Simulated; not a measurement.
# Dielectric response of Li2Se (111) films

Wanted: ε of antifluorite Li2Se (111) by finite fields on slabs, and the band edges against the vacuum where run.

Program: an electronic-structure code. Level of theory: plane-wave DFT, PBE, built-in PAW (set soft_1); PAW set soft_1, in the first sound run; inputs show where later runs differ. Results are calculated unless marked as measured.

Report form: the programs' logs are mostly left out.

### 1. Set-up

The cell holds 6 atoms: 4 Li and 2 Se. Cell: a = 4.243 Å, b = 4.243 Å, c = 23.196 Å, α = 90.0°, β = 90.0°, γ = 120.0°. It derives from Li2Se (antifluorite Li2Se). Vacuum lies along c.

### 2. Relaxing the slab, 6 atoms, units 2

The structure is relaxed first, because levels and dipoles at a surface follow the positions of the outer atoms.

Input file input.yaml:

```yaml
crystal:
  lattice:
    - [4.24264069, 0.0, 0.0]
    - [-2.12132034, 3.67423461, 0.0]
    - [0.0, 0.0, 23.1961524227]
  atoms:
    - { symbol: Li, position: [0.66666667, 0.33333333, 0.3879953811] }
    - { symbol: Se, position: [0.33333333, 0.66666667, 0.4253302541] }
    - { symbol: Li, position: [0.0, 0.0, 0.462665127] }
    - { symbol: Li, position: [0.33333333, 0.66666667, 0.537334873] }
    - { symbol: Se, position: [0.0, 0.0, 0.5746697459] }
    - { symbol: Li, position: [0.66666667, 0.33333333, 0.6120046189] }
kpoints:
  mp_grid: { grid: [6, 6, 1] }
hamiltonian:
  xc: pbe
  pseudopotentials: { kind: paw, paw: { folder: soft_1 } }
scf:
  occupations: { method: fixed }
  convergence: { dr2_threshold: 1.0e-09 }
efield:
  axis: 3
  dipole_correction: true
  ramp_position: 0.97
  ramp_width: 0.06
relax:
  f_tol: 0.003
  max_steps: 100
output:
  eigenvalues: true
  write_potential: true
  write_density: true
  volumetric_format: npy
```

The run is started by

```
dft run input.yaml --threads 4 --pin off --max-ram 8192MiB --backend cpu --events-out ev --progress --plain --runs-dir out
```

Elapsed: 25 s, on 4 threads of Arm Neoverse N1, shared host; peak memory 0.63 GiB.

Step by step:

```tsv
step	energy less that of the first step (eV)	largest force component (eV/Å)
1	0.0000	0.3976
2	-0.0747	0.1560
3	-0.0807	0.0276
4	-0.0811	0.0031
5	-0.0811	0.0004
```

Forces are held to the 6 operations that the run works with; a distortion that breaks them can't arise in this run.

The atoms that moved most (Å):

```tsv
atom	dx	dy	dz	length
Li1	0.000	0.000	0.194	0.194
Li6	0.000	0.000	-0.194	0.194
Li4	0.000	0.000	-0.037	0.037
Li3	0.000	0.000	0.037	0.037
Se2	0.000	0.000	-0.037	0.037
Se5	0.000	0.000	0.037	0.037
```

The relaxed structure:

```xyz
6
Lattice="4.2426 0.0000 0.0000 -2.1213 3.6742 0.0000 0.0000 0.0000 23.1962" Properties=species:S:1:pos:R:3
Li    2.1213    1.2247    9.1936
Se    0.0000    2.4495    9.8290
Li    0.0000    0.0000   10.7694
Li    0.0000    2.4495   12.4267
Se    0.0000    0.0000   13.3672
Li    2.1213    1.2247   14.0026
```

This step gave:

| Item | Value |
| --- | --- |
| gap on the k-mesh | 3.228 eV |
| dipole along the normal | 3.23e-9 e·Å |
| ionisation energy, upper face | 4.711 eV |
| electron affinity, upper face | 1.483 eV |

Running mean over 3.464 Å of the planar mean; the ramp of the sawtooth is left out. Electron's electrostatic potential energy less the highest filled level against z:

```tsv
z (Å)	electron's electrostatic potential energy less the highest filled level (eV)
3.0	4.71
3.5	4.71
4.0	4.71
4.5	4.71
5.0	4.71
5.5	4.70
6.0	4.69
6.5	4.62
7.0	4.39
7.5	3.63
8.0	2.62
8.5	1.78
9.0	0.879
9.5	0.313
10.0	0.0878
10.5	-0.0739
11.0	-0.0634
11.5	0.0405
12.0	-0.0131
12.5	-0.104
13.0	0.0246
13.5	0.197
14.0	0.608
14.5	1.42
15.0	2.30
15.5	3.21
16.0	4.17
16.5	4.57
17.0	4.67
17.5	4.70
18.0	4.71
18.5	4.71
19.0	4.71
19.5	4.71
20.0	4.71
```

The relaxation took 5 steps and lowered the energy by 0.081 eV; the largest force on the free atoms ends at 4.5e-4 eV/Å.

The gap is 3.23 eV, with the valence edge 4.71 eV and the conduction edge 1.48 eV under the upper vacuum level.

### 3. Single point, 6 atoms, units 2, field 0.05 V/Å

A sawtooth potential applies the field, turning back in the middle of the vacuum. With the dipole correction the typed value is the field outside the slab. The induced dipole is small, so the SCF threshold is tight.

Input file input.yaml:

```yaml
crystal:
  lattice:
    - [4.2426406861, -2.9e-09, 0.0]
    - [-2.1213203406, 3.6742346148, 0.0]
    - [0.0, 0.0, 23.1961524227]
  atoms:
    - { symbol: Li, position: [0.6666666667, 0.3333333333, 0.3963403985] }
    - { symbol: Se, position: [0.3333333333, 0.6666666667, 0.4237330879] }
    - { symbol: Li, position: [0.0, 0.0, 0.4642756741] }
    - { symbol: Li, position: [0.3333333333, 0.6666666667, 0.5357243257] }
    - { symbol: Se, position: [0.0, 0.0, 0.576266912] }
    - { symbol: Li, position: [0.6666666667, 0.3333333333, 0.6036596019] }
kpoints:
  mp_grid: { grid: [6, 6, 1] }
hamiltonian:
  xc: pbe
  pseudopotentials: { kind: paw, paw: { folder: soft_1 } }
scf:
  occupations: { method: fixed }
  convergence: { dr2_threshold: 1.0e-10 }
efield:
  axis: 3
  dipole_correction: true
  ramp_position: 0.97
  ramp_width: 0.06
  amplitude: 0.05
output:
  write_potential: true
  write_density: true
  volumetric_format: npy
```

Wall time 4.9 s (4 threads); peak memory 0.56 GiB; 17 s of CPU time.

This step gave:

```yaml
gap_on_the_k_mesh: 3.219 eV
dipole_along_the_normal: 0.02546 e·Å
```

The dipole is 0.0255 e·Å, and the gap on the mesh 3.219 eV.

### 4. Atoms held, 6 atoms, units 2, field -0.05 V/Å

input.yaml: that of step 3 with these lines changed.

```diff
@@ -25,3 +25,3 @@
   ramp_width: 0.06
-  amplitude: 0.05
+  amplitude: -0.05
 output:
```

Wall time 4.4 s (4 threads); peak memory 0.55 GiB.

The dipole is -0.0255 e·Å, and the gap on the mesh 3.219 eV.

### 5. Response with the atoms held, 6 atoms, units 2

This step: plane-wave DFT, PBE, built-in PAW (set soft_1); response to a field along the normal, atoms held; PAW set soft_1.

The two fields give this film's response with the atoms held: the electronic part.

This step gave:

| Item | Value |
| --- | --- |
| equivalent conductor thickness p/(ε₀AE) | 5.911 Å |
| distance between the outer atoms | 4.809 Å |
| thickness | 6.928 Å |

Local field over the applied field, running mean. From the potentials at -0.05 and 0.05 V/Å; running mean over 3.464 Å, taken twice. The local field over applied field by z:

```tsv
z (Å)	local field over applied field
4.5	0.991
5.0	0.980
5.5	0.957
6.0	0.916
6.5	0.857
7.0	0.779
7.5	0.685
8.0	0.582
8.5	0.481
9.0	0.391
9.5	0.318
10.0	0.264
10.5	0.230
11.0	0.213
11.5	0.208
12.0	0.210
12.5	0.222
13.0	0.249
13.5	0.295
14.0	0.360
14.5	0.444
15.0	0.542
15.5	0.645
16.0	0.744
16.5	0.829
17.0	0.895
17.5	0.943
18.0	0.972
18.5	0.988
```

Electrons, planar mean, per unit field. Table of induced electron density by z:

z (Å), induced electron density (e/Å³ per V/Å) and a bar from the least value:
```
      4.5    0.00001 ###############
      5.0    0.00001 ###############
      5.5    0.00004 ###############
      6.0    0.00010 ###############
      6.5    0.00026 ################
      7.0    0.00060 ##################
      7.5    0.00131 #####################
      8.0    0.00245 ##########################
      8.5    0.00336 ##############################
      9.0    0.00223 #########################
      9.5    0.00018 ################
     10.0   -0.00012 ##############
     10.5   -0.00117 #########
     11.0   -0.00266 ###
     11.5   -0.00055 ############
     12.0    0.00206 ########################
     12.5    0.00211 ########################
     13.0    0.00026 ################
     13.5   -0.00012 ##############
     14.0   -0.00116 ##########
     14.5   -0.00326 
     15.0   -0.00292 ##
     15.5   -0.00171 #######
     16.0   -0.00083 ###########
     16.5   -0.00036 #############
     17.0   -0.00015 ##############
     17.5   -0.00006 ###############
     18.0   -0.00002 ###############
     18.5   -0.00001 ###############
```

By hand: between -0.05 and 0.05 V/Å the dipole changes by 0.05092 e·Å, a slope of 0.5092 e·Å²/V. A perfect conductor of thickness t has p = ε₀AEt, so t = 180.95 × 0.5092 / 15.588 = 5.91 Å (e/ε₀ = 180.95 V·Å, A in Å²).

The induced dipole is that of a conductor 5.91 Å thick.

### 6. Field on, atoms free, 6 atoms, field 0.05 V/Å

This step: plane-wave DFT, PBE, built-in PAW (set soft_1); PAW set soft_1.

Now the atoms may follow the field. A weak field makes forces of meV/Å to tens of meV/Å, so the force tolerance is set well below the usual one.

input.yaml: that of step 4 with these lines changed.

```diff
@@ -25,3 +25,6 @@
   ramp_width: 0.06
-  amplitude: -0.05
+  amplitude: 0.05
+relax:
+  f_tol: 0.0006
+  max_steps: 70
 output:
```

Elapsed: 8.4 s, on 4 threads; peak memory 0.58 GiB; 31 s of CPU time.

No atom moved by 0.005 Å in the relaxation.

Numbers from this step:

- gap on the k-mesh: 3.224 eV
- dipole along the normal: 0.03060 e·Å

The relaxation took 3 steps and lowered the energy by 1.3e-4 eV; the largest force on the free atoms ends at 2.7e-5 eV/Å.

The dipole is 0.0306 e·Å, and the gap on the mesh 3.224 eV.

### 7. Field on, atoms free, 6 atoms, field -0.05 V/Å

The opposite sign, again from the field-free geometry; the difference of the two cancels what relaxes without a field.

input.yaml: that of step 6 with these lines changed.

```diff
@@ -25,3 +25,3 @@
   ramp_width: 0.06
-  amplitude: 0.05
+  amplitude: -0.05
 relax:
```

The job ended after 8.4 s (4 threads; peak memory 0.58 GiB).

Hardly anything moved in the relaxation; the energy changed by under 0.2 meV an atom.

The relaxation took 3 steps and lowered the energy by 1.3e-4 eV; the largest force on the free atoms ends at 2.6e-5 eV/Å.

The dipole is -0.0306 e·Å, and the gap on the mesh 3.224 eV.

### 8. Response with the atoms relaxed, 6 atoms, units 2

This step: plane-wave DFT, PBE, built-in PAW (set soft_1); response to a field along the normal, atoms relaxed; PAW set soft_1.

The two relaxed runs give the static response.

Numbers from this step:

```
equivalent conductor thickness p/(ε₀AE) : 7.104 Å
distance between the outer atoms        : 4.808 Å
```

Local field over the applied field, running mean. From the potentials at -0.05 and 0.05 V/Å; running mean over 3.464 Å, taken twice. The local field over applied field by z:

```tsv
z (Å)	local field over applied field
4.5	0.992
5.0	0.980
5.5	0.950
6.0	0.880
6.5	0.789
7.0	0.689
7.5	0.589
8.0	0.467
8.5	0.340
9.0	0.229
9.5	0.176
10.0	0.166
10.5	0.155
11.0	0.121
11.5	0.106
12.0	0.112
12.5	0.141
13.0	0.166
13.5	0.168
14.0	0.202
14.5	0.291
15.0	0.417
15.5	0.543
16.0	0.652
16.5	0.749
17.0	0.847
17.5	0.926
18.0	0.972
18.5	0.988
```

The induced dipole is that of a conductor 7.10 Å thick.

### 9. Relaxation, 9 atoms, units 3

This step: plane-wave DFT, PBE, built-in PAW (set soft_1); PAW set soft_1.

System of this step: Li2Se (111), 3 units. The cell holds 9 atoms: 6 Li and 3 Se. Its edges and angles: a = 4.243 Å, b = 4.243 Å, c = 26.660 Å, α = 90.0°, β = 90.0°, γ = 120.0°. It derives from Li2Se (antifluorite Li2Se). Vacuum lies along c.

The next thickness, treated alike, so that differences show the interior and the faces cancel.

Input file input.yaml:

```yaml
crystal:
  lattice:
    - [4.24264069, 0.0, 0.0]
    - [-2.12132034, 3.67423461, 0.0]
    - [0.0, 0.0, 26.6602540378]
  atoms:
    - { symbol: Li, position: [0.66666667, 0.33333333, 0.3375811794] }
    - { symbol: Se, position: [0.33333333, 0.66666667, 0.3700649435] }
    - { symbol: Li, position: [0.0, 0.0, 0.4025487076] }
    - { symbol: Li, position: [0.33333333, 0.66666667, 0.4675162359] }
    - { symbol: Se, position: [0.0, 0.0, 0.5] }
    - { symbol: Li, position: [0.66666667, 0.33333333, 0.5324837641] }
    - { symbol: Li, position: [0.0, 0.0, 0.5974512924] }
    - { symbol: Se, position: [0.66666667, 0.33333333, 0.6299350565] }
    - { symbol: Li, position: [0.33333333, 0.66666667, 0.6624188206] }
kpoints:
  mp_grid: { grid: [6, 6, 1] }
hamiltonian:
  xc: pbe
  pseudopotentials: { kind: paw, paw: { folder: soft_1 } }
scf:
  occupations: { method: fixed }
  convergence: { dr2_threshold: 1.0e-09 }
efield:
  axis: 3
  dipole_correction: true
  ramp_position: 0.97
  ramp_width: 0.06
relax:
  f_tol: 0.003
  max_steps: 100
output:
  eigenvalues: true
  write_potential: true
  write_density: true
  volumetric_format: npy
  elf: true
```

Run time: 38 s. Hardware: 4 threads; peak memory 0.75 GiB.

Step by step:

```tsv
step	energy less that of the first step (eV)	largest force component (eV/Å)
1	0.0000	0.3979
2	-0.0703	0.1426
3	-0.0786	0.0210
4	-0.0790	0.0067
5	-0.0790	0.0006
```

Forces are held to the 6 operations that the run works with; a distortion that breaks them can't arise in this run.

The atoms that moved most (Å):

```tsv
atom	dx	dy	dz	length
Li1	0.000	0.000	0.188	0.188
Li9	0.000	0.000	-0.188	0.188
Se8	0.000	0.000	0.038	0.038
Se2	0.000	0.000	-0.038	0.038
Li7	0.000	0.000	-0.018	0.018
Li3	0.000	0.000	0.018	0.018
Li4	0.000	0.000	-0.017	0.017
Li6	0.000	0.000	0.017	0.017
```

The relaxation took 5 steps and lowered the energy by 0.079 eV; the largest force on the free atoms ends at 6.3e-4 eV/Å.

The gap is 3.22 eV, with the valence edge 4.64 eV and the conduction edge 1.42 eV under the upper vacuum level.

### 10. Atoms held, 9 atoms, units 3, field 0.05 V/Å

Input file input.yaml:

```yaml
crystal:
  lattice:
    - [4.2426406861, -2.9e-09, 0.0]
    - [-2.1213203406, 3.6742346148, 0.0]
    - [0.0, 0.0, 26.6602540378]
  atoms:
    - { symbol: Li, position: [0.6666666667, 0.3333333333, 0.3446505309] }
    - { symbol: Se, position: [0.3333333333, 0.6666666667, 0.3686467005] }
    - { symbol: Li, position: [0.0, 0.0, 0.4032136225] }
    - { symbol: Li, position: [0.3333333333, 0.6666666667, 0.4668915707] }
    - { symbol: Se, position: [0.0, 0.0, 0.5000000001] }
    - { symbol: Li, position: [0.6666666667, 0.3333333333, 0.5331084287] }
    - { symbol: Li, position: [0.0, 0.0, 0.5967863772] }
    - { symbol: Se, position: [0.6666666667, 0.3333333333, 0.6313532999] }
    - { symbol: Li, position: [0.3333333333, 0.6666666667, 0.6553494694] }
kpoints:
  mp_grid: { grid: [6, 6, 1] }
hamiltonian:
  xc: pbe
  pseudopotentials: { kind: paw, paw: { folder: soft_1 } }
scf:
  occupations: { method: fixed }
  convergence: { dr2_threshold: 1.0e-10 }
efield:
  axis: 3
  dipole_correction: true
  ramp_position: 0.97
  ramp_width: 0.06
  amplitude: 0.05
output:
  write_potential: true
  write_density: true
  volumetric_format: npy
```

Wall time 7.7 s (4 threads); peak memory 0.69 GiB.

The dipole is 0.0370 e·Å, and the gap on the mesh 3.198 eV.

### 11. Single point, 9 atoms, units 3, field -0.05 V/Å

input.yaml: that of step 10 with these lines changed.

```diff
@@ -28,3 +28,3 @@
   ramp_width: 0.06
-  amplitude: 0.05
+  amplitude: -0.05
 output:
```

Elapsed: 8.3 s, on 4 threads; peak memory 0.69 GiB.

The dipole is -0.0370 e·Å, and the gap on the mesh 3.198 eV.

### 12. Response with the atoms held, 9 atoms, units 3

This step: plane-wave DFT, PBE, built-in PAW (set soft_1); response to a field along the normal, atoms held; PAW set soft_1.

Local field over the applied field, running mean. From the potentials at -0.05 and 0.05 V/Å; running mean over 3.464 Å, taken twice. Table of local field over applied field by z:

```tsv
z (Å)	local field over applied field
5	0.980
6	0.916
7	0.778
8	0.581
9	0.390
10	0.268
11	0.221
12	0.220
13	0.223
14	0.222
15	0.218
16	0.229
17	0.300
18	0.450
19	0.651
20	0.833
21	0.945
22	0.988
```

The induced dipole is that of a conductor 8.59 Å thick.

### 13. Field on, atoms free, 9 atoms, units 3, field 0.05 V/Å

This step: plane-wave DFT, PBE, built-in PAW (set soft_1); PAW set soft_1.

The same pair of relaxations in the field for this thickness.

input.yaml: that of step 11 with these lines changed.

```diff
@@ -28,3 +28,6 @@
   ramp_width: 0.06
-  amplitude: -0.05
+  amplitude: 0.05
+relax:
+  f_tol: 0.0006
+  max_steps: 70
 output:
```

The job ended after 15 s (4 threads; peak memory 0.7 GiB).

The steps of the relaxation:

```tsv
step	energy less that of the first step (eV)	largest force component (eV/Å)
1	0.0000	0.0221
2	-0.0001	0.0097
3	-0.0002	0.0003
```

Forces are held to the 6 operations that the run works with; a distortion that breaks them can't arise in this run.

Final coordinates:

```xyz
9
Lattice="4.2426 0.0000 0.0000 -2.1213 3.6742 0.0000 0.0000 0.0000 26.6603" Properties=species:S:1:pos:R:3
Li    2.1213    1.2247    9.1935
Se    0.0000    2.4495    9.8247
Li    0.0000    0.0000   10.7503
Li    0.0000    2.4495   12.4476
Se    0.0000    0.0000   13.3270
Li    2.1213    1.2247   14.2132
Li    0.0000    0.0000   15.9106
Se    2.1213    1.2247   16.8282
Li    0.0000    2.4495   17.4760
```

The relaxation took 3 steps and lowered the energy by 1.7e-4 eV; the largest force on the free atoms ends at 2.7e-4 eV/Å.

The dipole is 0.0438 e·Å, and the gap on the mesh 3.209 eV.

### 14. Relaxing in the field, 9 atoms, units 3, field -0.05 V/Å

input.yaml: that of step 13 with these lines changed.

```diff
@@ -28,3 +28,3 @@
   ramp_width: 0.06
-  amplitude: 0.05
+  amplitude: -0.05
 relax:
```

Wall time 15 s (4 threads); peak memory 0.69 GiB.

The steps of the relaxation:

```tsv
step	energy less that of the first step (eV)	largest force component (eV/Å)
1	0.0000	0.0221
2	-0.0001	0.0097
3	-0.0002	0.0003
```

Forces are held to the 6 operations that the run works with; a distortion that breaks them can't arise in this run.

The relaxation took 3 steps and lowered the energy by 1.7e-4 eV; the largest force on the free atoms ends at 2.7e-4 eV/Å.

The dipole is -0.0438 e·Å, and the gap on the mesh 3.209 eV.

### 15. Response with the atoms relaxed, 9 atoms, units 3

This step: plane-wave DFT, PBE, built-in PAW (set soft_1); response to a field along the normal, atoms relaxed; PAW set soft_1.

Local field over the applied field, running mean. From the potentials at -0.05 and 0.05 V/Å; running mean over 3.464 Å, taken twice. Local field over applied field against z:

```tsv
z (Å)	local field over applied field
4.5	0.992
5.0	0.981
5.5	0.953
6.0	0.883
6.5	0.792
7.0	0.692
7.5	0.591
8.0	0.466
8.5	0.338
9.0	0.224
9.5	0.169
10.0	0.150
10.5	0.126
11.0	0.104
11.5	0.110
12.0	0.126
12.5	0.144
13.0	0.142
13.5	0.139
14.0	0.146
14.5	0.133
15.0	0.114
15.5	0.104
16.0	0.116
16.5	0.144
17.0	0.161
17.5	0.200
18.0	0.297
18.5	0.425
19.0	0.553
19.5	0.662
20.0	0.759
20.5	0.856
21.0	0.934
21.5	0.975
22.0	0.989
```

The induced dipole is that of a conductor 10.16 Å thick.

(Continued in part 2 of 2.)

[Logs are printed without paths, hosts, clocks, repeated set-up lines and the standing remarks that a program may print on its own settings, such as how far it seeks lower states.]

[Hosts, paths, dates, database ids (printed as entryN), source tags and the programs' standing remarks are cut or masked in the printed files.]

[Maps of the electrostatic potential energy from the program leave out the sawtooth potential of an applied field or a dipole correction, so their vacuum need not be flat; planar profiles and work functions include it.]
